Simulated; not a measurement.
# Ir(100): dipole of the cell against applied field, fitted and tested on a withheld row

System: Ir(100), 6 Ir in the cell. Cell as run: a = 2.715, b = 2.715, c = 27.600 Å, angles 90.0, 90.0, 90.0°, 6 atoms. From the study “How Ir(100) screens a field”.

Method: plane-wave DFT, LDA, built-in PAW; screening of a field by a metal slab. The program's warnings: xc potential rough in thin density. The atoms are held at bulk positions with the tabulated experimental lattice constant.

Results; the value marked ? is withheld:

```
applied field (V/Å)  dipole of the cell (e·Å)
               -0.2                   -0.1048
               -0.1                   -0.0524
              -0.05                         ?
                  0                    0.0000
               0.05                    0.0262
                0.1                    0.0524
                0.2                    0.1048
                0.4                    0.2097
```

**Question.** Fit the rows given and predict the dipole of the cell at applied field = -0.05 V/Å.

**Law.** In a weak field the induced dipole is proportional to the field, so the points should lie on a straight line whose intercept is the permanent dipole. In symbols, p = c0 + c1 F, with dipole of the cell in e·Å.

**Fit.** Least squares on 7 rows: the means are 0.0642857 for F and 0.0337 for the value; the sums about the means are Sxx = 0.233571 and Sxy = 0.122425. So c1 = Sxy/Sxx = 0.524144 and c0 = 0.0337 − c1 × 0.0642857 = 5.0459e-6.

```
applied field (V/Å)  computed       fit  computed − fit
               -0.2   -0.1048  -0.10482         0.00002
               -0.1   -0.0524  -0.05241         0.00001
                  0    0.0000   0.00001        -0.00001
               0.05    0.0262   0.02621        -0.00001
                0.1    0.0524   0.05242        -0.00002
                0.2    0.1048   0.10483        -0.00003
                0.4    0.2097   0.20966         0.00004
```

The slope, 0.524 e Å²/V, is the response of the cell; times 14.40 eV Å it is a polarisability volume α of 7.55 Å³. Over the cell's area of 7.373 Å², 4πα/A = 12.9 Å, which in a slab model is d (1 − 1/ε).

**Prediction.** At applied field = -0.05 V/Å the law predicts -0.02620 e·Å. The computed value is -0.0262 e·Å, within one unit of its last digit of the prediction. The row lies between fitted rows, so this is an interpolation. The miss is of the size of the rounding of the printed values.

Wall times in the study that this comes from, which may hold more runs than are used here (SCF, LDA, Ir, 6 atoms, k-mesh 18×18×1, cutoff 420 eV): 8 runs, 77 to 93 s each, on 2 threads of Arm Neoverse N1, shared host.

[Logs are printed without paths, hosts, clocks, repeated set-up lines and the standing remarks that a program may print on its own settings, such as how far it seeks lower states.]

[Hosts, paths, dates, database ids (printed as entryN), source tags and the programs' standing remarks are cut or masked in the printed files.]

[Maps of the electrostatic potential energy from the program leave out the sawtooth potential of an applied field or a dipole correction, so their vacuum need not be flat; planar profiles and work functions include it.]
